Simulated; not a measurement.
# Quasiparticle gap of BP (honeycomb multilayer), part 2 of 2

Wanted: the gap of BP (honeycomb multilayer) with a many-body correction, and the time that it takes.

PBE, then G0W0 on it, plane waves, PAW. Known limits of the many-body steps: finite bands, screening cutoff and k mesh; no spin-orbit coupling in G0W0; screening cutoff under 40 eV in some runs.

So far. Step 2 (Bands along the symmetry lines): Over mesh and path the gap is 0.813 eV, from k = (0.300, 0.300, 0.000) to k = (0.383, 0.233, 0.000). The least direct gap found is 0.846 eV, at k = (0.367, 0.267, 0.000). On the 9×9×1 mesh alone the same run gives 0.855 eV, so that mesh misses an edge of PBE: 0.855 − 0.813 = +0.042 eV. The program's warnings for this run: xc potential rough in thin density.

### 3. The quasiparticle correction

G0W0 replaces the xc potential by a self-energy built once from the orbitals of the start. Levels are corrected in the window of bands that the input names, at points of the mesh.

This step: G0W0 on PBE, plane waves, PAW; PAW set soft_1.

Input file input.yaml:

```yaml
crystal:
  lattice:
    - [3.2018234382, 0.0, 0.0]
    - [-1.6009117191, 2.7728604359, 0.0]
    - [0.0, 0.0, 38.7]
  atoms:
    - { symbol: B, position: [0.3333333333, 0.6666666667, 0.3999521592] }
    - { symbol: P, position: [0.6666666667, 0.3333333333, 0.3999618847] }
    - { symbol: B, position: [0.6666666667, 0.3333333333, 0.5] }
    - { symbol: P, position: [0.3333333333, 0.6666666667, 0.5] }
    - { symbol: B, position: [0.3333333333, 0.6666666667, 0.6000478408] }
    - { symbol: P, position: [0.6666666667, 0.3333333333, 0.6000381153] }
  periodic: [true, true, false]
kpoints:
  mp_grid: { grid: [6, 6, 1] }
hamiltonian:
  xc: pbe
  pseudopotentials: { kind: paw, paw: { folder: soft_1 } }
scf:
  occupations: { method: fixed }
  convergence: { dr2_threshold: 1.0e-10 }
gw:
  n_empty_bands: 408
  ecut_chi: 65.0
  qp_bands: [v2, c2]
  qp_kpoints: band_edges
  screening: { model: contour_deformation }
```

Command:

```console
$ dft run input.yaml --threads 8 --pin off --max-ram 17510MiB --backend cpu --events-out ev --progress --plain --runs-dir out
```

Numbers of over 12 decimals in the logs are rounded to 6 here.

What it wrote:

```text
[...]
Crystal: 6 atoms, lattice volume = 343.587 Å³
Basis set: ecut = 420 eV, 6801 PW (Γ)
Bands: 18, of which v1, the nominal top of the filled ones, is band 12 counted from 1 (11 counted from 0)
Symmetry: 12 space group operations
[...]
k-points: 7 of 36 (time reversal used)
[...]
SCF iter   1: F=—  HF=-2737.389194 eV  |F-HF|=—  |Δ(HF+E_count)|=         —  Δρ=4.22e-2  dr2=7.29e0  ethr=3.10e-3  ⟨swp⟩=7.4  Hψ=906  notcnv=0  defer=16
[...]
SCF iter  11: F=-2734.973952 eV  HF=-2734.973952 eV  |F-HF|=2.18e-11  |Δ(HF+E_count)|=  5.28e-10  Δρ=6.74e-8  dr2=1.96e-11  ethr=1.00e-12  ⟨swp⟩=22.7  Hψ=1058  notcnv=0
SCF 1 converged in 11 iterations: F = -2734.973952 eV  dr2 = 1.96e-11
[...]
NSCF: frozen V_eff on 7 k-points
G₀W₀ screening: q 1/7
[... further progress lines ...]
SCF converged after 11 iterations
Free energy (F): -2734.973952 eV
[...]
Internal energy: -2734.973952 eV  (E = F + TS)
E sigma→0 (E₀):  -2734.973952 eV
Fermi energy:    -5.146046 eV
[...]
--- Band table (eV; the first three rows and the last of 7) ---
  k-point 0: bands = [... 8 lower, -6.7918, -6.7918, -6.7674, -6.7674, -1.4383 (-1.4383°), -0.9130 (-0.9136°), -0.5107, -0.5107, ... 2 higher]
  k-point 1: bands = [... 8 lower, -8.1764, -7.5045, -7.4738, -7.4453, -1.2499 (-1.2499°), -1.1226 (-1.1226°), -1.0791 (-1.0791°), -0.7746 (-0.7747°), ... 2 higher]
  k-point 2: bands = [... 8 lower, -8.3922, -8.1640, -7.5735, -6.9087, -2.1363, -2.0619, -1.9356, -1.8439, ... 2 higher]
  k-point 6: bands = [... 8 lower, -11.3862, -5.3964, -5.3810, -5.1460, -4.2933, -4.0151, -3.9840, 0.3156, ... 2 higher]
  ° read free of the cell's end (the report's vacuum.weakly_bound_levels)
--- G₀W₀: contour deformation, 7 samples at zero and on the imaginary axis and 1 off it, 36 q-points, 408 empty bands' worth ---
  eigenvalues of the whole cell's RPA ε∞ on this k-mesh (on a slab, of 1 + 4πα/V) = 1.2312, 7.3483, 7.3483; static W/v taken at q = 0 is 0.303629
  gw.qp_kpoints: band_edges: 5 of 7 stored k-points solved, in 2 passes; an edge of the gap read off the rows below is read off those points alone
    valence top: of the k-points left out ik 2 came nearest to being solved in a further pass, in band 12 (counted from 1, as in the quasiparticle table): it holds the edge there only if its correction is more favourable than any solved in that band by at least 1.763 eV; those differ by 0.071 eV
    conduction bottom: of the k-points left out ik 2 came nearest to being solved in a further pass, in band 14 (counted from 1, as in the quasiparticle table): it holds the edge there only if its correction is more favourable than any solved in that band by at least 1.944 eV; those differ by 0.598 eV
    ik  band        ε_KS         Σx   Σc(E_QP)       V_xc       Z   E_QP_lin       E_QP  E_QP is
     0    11     -6.7674   -17.8091     2.4251   -15.1993  0.6616    -6.9560    -6.9521  root
     0    12     -6.7674   -17.8091     2.4251   -15.1993  0.6616    -6.9560    -6.9521  root
     0    13     -1.4383    -2.8434    -3.1870    -5.9911  0.7243    -1.4773    -1.4775  root
     0    14     -0.9130    -1.7797    -2.5494    -4.2900  0.7258    -0.9520    -0.9523  root
     1    11     -7.4738   -17.7759     2.6306   -14.9257  0.6450    -7.6997    -7.6934  root
     1    12     -7.4453   -17.7963     2.6247   -14.9611  0.6517    -7.6613    -7.6558  root
     1    13     -1.2499    -6.7357    -4.4393   -11.6537  0.6667    -0.7367    -0.7712  root
     1    14     -1.1226    -7.5465    -4.6974   -12.8028  0.6497    -0.5046    -0.5637  root
     3    11     -6.2224   -13.6993     1.4371   -12.0456  0.6273    -6.4468    -6.4391  root
     3    12     -5.6757   -14.0756     1.1977   -12.6888  0.6572    -5.8684    -5.8648  root
     3    13     -4.2583    -6.8463    -3.3290   -10.3884  0.6783    -4.0407    -4.0452  root
     3    14     -3.7110    -7.1908    -3.4899   -10.9280  0.6503    -3.4520    -3.4638  root
     5    11     -6.4032   -13.4745     1.4413   -11.8217  0.6172    -6.6256    -6.6146  root
     5    12     -5.8051   -13.7969     1.1092   -12.5042  0.6563    -5.9918    -5.9885  root
     5    13     -3.6276    -7.3160    -3.5044   -11.0817  0.6666    -3.3585    -3.3663  root
     5    14     -3.1291    -7.5588    -3.7317   -11.5758  0.6354    -2.8284    -2.8437  root
     6    11     -5.3810   -12.8796     0.5964   -12.1116  0.6527    -5.5559    -5.5526  root
     6    12     -5.1460   -13.5602     0.6588   -12.7618  0.6607    -5.2874    -5.2856  root
     6    13     -4.2933    -7.6770    -3.1125   -11.0377  0.6648    -4.0388    -4.0451  root
     6    14     -4.0151    -8.6341    -2.9812   -11.8359  0.6676    -3.7898    -3.7946  root
```

It took 1.7 min on 8 threads of Arm Neoverse V1, shared host; peak memory 6.2 GiB; 13 min of CPU time.

Numbers from this step:

| Item | Value |
| --- | --- |
| bands summed | 420 |
| plane waves in the screening matrix | 399 |
| q-points in the mesh | 36 |
| G0W0 gap over the corrected points | 1.240 eV |
| k of the valence top | 0.3333, 0.3333, 0 |
| k of the conduction bottom | 0, -0.5, 0 |
| starting gap on the mesh | 0.8528 eV |
| Z at the valence top | 0.6607 |
| Z at the conduction bottom | 0.6783 |
| least direct G0W0 gap over the corrected points | 1.240 eV |

Over 5 of 7 irreducible mesh points the G0W0 gap is 1.240 eV, from k = (0.333, 0.333, 0.000) to k = (0.000, -0.500, 0.000), and equal within 1 meV to the least direct gap at k = (0.333, 0.333, 0.000). The PBE gap of this run on the mesh is 0.853 eV. Other states bound it: the two that bound the G0W0 gap lie 0.888 eV apart in PBE, so state for state the correction is 1.240 − 0.888 = +0.352 eV, while gap against gap it is 1.240 − 0.853 = +0.387 eV. The start of this run differs from the step before in mesh (9×9×1 and 6×6×1).

Labels follow the order of the start: v1 is the top filled band, c1 the lowest empty one; levels that stay degenerate share a row, the window can cut a multiplet, doubted levels are not marked in this list, bands outside the window were not corrected, and the list may be a part of the corrected levels. The levels before and after the correction (eV, zero at the valence-band top of each column):

|  | conduction bottom | valence top |
| --- | --- | --- |
| Kohn-Sham | 0.85 | 0.00 |
| G0W0 | 1.24 | 0.00 |

|  | level | occupation | energy (eV) |
| --- | --- | --- | --- |
| Kohn-Sham | (0 -0.5 0) v2 | 2 | -1.076 |
| Kohn-Sham | (0 -0.5 0) v1 | 2 | -0.530 |
| Kohn-Sham | (0 -0.5 0) c1 | 0 | 0.888 |
| Kohn-Sham | (0 -0.5 0) c2 | 0 | 1.435 |
| Kohn-Sham | (0.333 0.333 0) v2 | 2 | -0.235 |
| Kohn-Sham | (0.333 0.333 0) v1 | 2 | 0.000 |
| Kohn-Sham | (0.333 0.333 0) c1 | 0 | 0.853 |
| Kohn-Sham | (0.333 0.333 0) c2 | 0 | 1.131 |
| G0W0 | (0 -0.5 0) v2 | 2 | -1.153 |
| G0W0 | (0 -0.5 0) v1 | 2 | -0.579 |
| G0W0 | (0 -0.5 0) c1 | 0 | 1.240 |
| G0W0 | (0 -0.5 0) c2 | 0 | 1.822 |
| G0W0 | (0.333 0.333 0) v2 | 2 | -0.267 |
| G0W0 | (0.333 0.333 0) v1 | 2 | 0.000 |
| G0W0 | (0.333 0.333 0) c1 | 0 | 1.240 |
| G0W0 | (0.333 0.333 0) c2 | 0 | 1.491 |

The parts of the quasiparticle energy for the two states that bound the G0W0 gap, in eV on the run's own scale (QP = start + Σx + Σc − Vxc, with Σc at the quasiparticle energy):

| edge | k | band | start | Σx | Σc | Vxc | Z | QP |
| --- | --- | --- | --- | --- | --- | --- | --- | --- |
| valence top | (0.333, 0.333, 0.000) | 12 | −5.146 | −13.560 | 0.659 | −12.762 | 0.661 | −5.286 |
| conduction bottom | (0.000, -0.500, 0.000) | 13 | −4.258 | −6.846 | −3.329 | −10.388 | 0.678 | −4.045 |

### 4. Side by side

Each gap is the least one over the points named; times are wall times on shared hosts, not benchmarks. A G0W0 time includes the run's own self-consistent start. Rows marked * are further runs, not shown as steps, whose inputs differ from the G0W0 step on the same start in the columns given; solver thresholds can differ too.

| level | mesh | files, cutoff | bands summed, screening | points | gap (eV) | valence top | conduction bottom | least direct gap (eV) | time |
| --- | --- | --- | --- | --- | --- | --- | --- | --- | --- |
| PBE | 9×9×1 | soft_1 PAW, 420 eV | - | mesh and path | 0.813 | (0.300, 0.300, 0.000) | (0.383, 0.233, 0.000) | 0.846 | 3.5 s |
| G0W0@PBE* | 6×6×1 | soft_1 PAW, 420 eV | 180, 36 eV | 5 of 7 irreducible mesh points | 1.210 | (0.333, 0.333, 0.000) | (0.000, -0.500, 0.000) | 1.242 | 22 s |
| G0W0@PBE | 6×6×1 | soft_1 PAW, 420 eV | 420, 65 eV | 5 of 7 irreducible mesh points | 1.240 | (0.333, 0.333, 0.000) | (0.000, -0.500, 0.000) | 1.240 | 1.7 min |

### 5. What came out

- PBE gap over mesh and path: 0.813 eV, from k = (0.300, 0.300, 0.000) to k = (0.383, 0.233, 0.000)
- G0W0@PBE gap over 5 of 7 irreducible mesh points: 1.240 eV, from k = (0.333, 0.333, 0.000) to k = (0.000, -0.500, 0.000), and equal within 1 meV to the least direct gap at k = (0.333, 0.333, 0.000)
- GW settings: 6×6×1 mesh, 408 empty bands, screening to 65 eV, PAW set soft_1 files
- known limits: finite bands, screening cutoff and k mesh; no spin-orbit coupling in G0W0; screening cutoff under 40 eV in some runs

Over 5 of 7 irreducible mesh points the G0W0 gap is 1.240 eV, from k = (0.333, 0.333, 0.000) to k = (0.000, -0.500, 0.000), and equal within 1 meV to the least direct gap at k = (0.333, 0.333, 0.000). The PBE gap of this run on the mesh is 0.853 eV. Other states bound it: the two that bound the G0W0 gap lie 0.888 eV apart in PBE, so state for state the correction is 1.240 − 0.888 = +0.352 eV, while gap against gap it is 1.240 − 0.853 = +0.387 eV. The valence state moves by −5.286 − (−5.146) = −0.140 eV and the conduction state by −4.045 − (−4.258) = +0.213 eV, on the run's own scale; with 180 bands the edge states move by +0.103 and +0.425 eV, so the split between the edges depends on the bands and cutoff. Over mesh and path, PBE puts the valence top at k = (0.300, 0.300, 0.000) and conduction bottom at k = (0.383, 0.233, 0.000), where no G0W0 correction was computed. The G0W0 gap over the whole zone is therefore not known from this run; at its settings it can only be equal to or under the 1.240 eV found, and no correction is carried over from another point. For the start itself the gap is 0.813 eV over mesh and path and 0.853 eV on the mesh of the G0W0 run, in runs that differ in mesh (9×9×1 and 6×6×1). From 180 bands and 36 eV to 420 bands and 65 eV the gap moves by 1.240 − 1.210 = +0.030 eV; bands and screening cutoff rise together, so their parts are not told apart. Two runs can't test a law of convergence, so the limit is not known. The G0W0 runs are scalar-relativistic. No pair of G0W0 runs that differ in the mesh alone is shown (6×6×1 is a supercell whose nearest images lie 19 Å apart), so the error from the mesh is not known here. G0W0 is shown with one set of atomic data (soft_1 PAW), so the error from the files is not known here. A screening cutoff under 40 eV is crude: G0W0@PBE with 180 bands at 36 eV.

[Paths, hosts, dates, memory and timing lines, banners, echoed tables and standing remarks are left out of the program output.]

[Logs are printed without paths, hosts, clocks, repeated set-up lines and the standing remarks that a program may print on its own settings, such as how far it seeks lower states.]

[Runs of the session that timed out or met a known fault of the program may be left out.]

[Cells called generated may have been cut or substituted from an entry of the Crystallography Open Database or the Materials Project.]

[Hosts, paths, dates, database ids (printed as entryN), source tags and the programs' standing remarks are cut or masked in the printed files.]
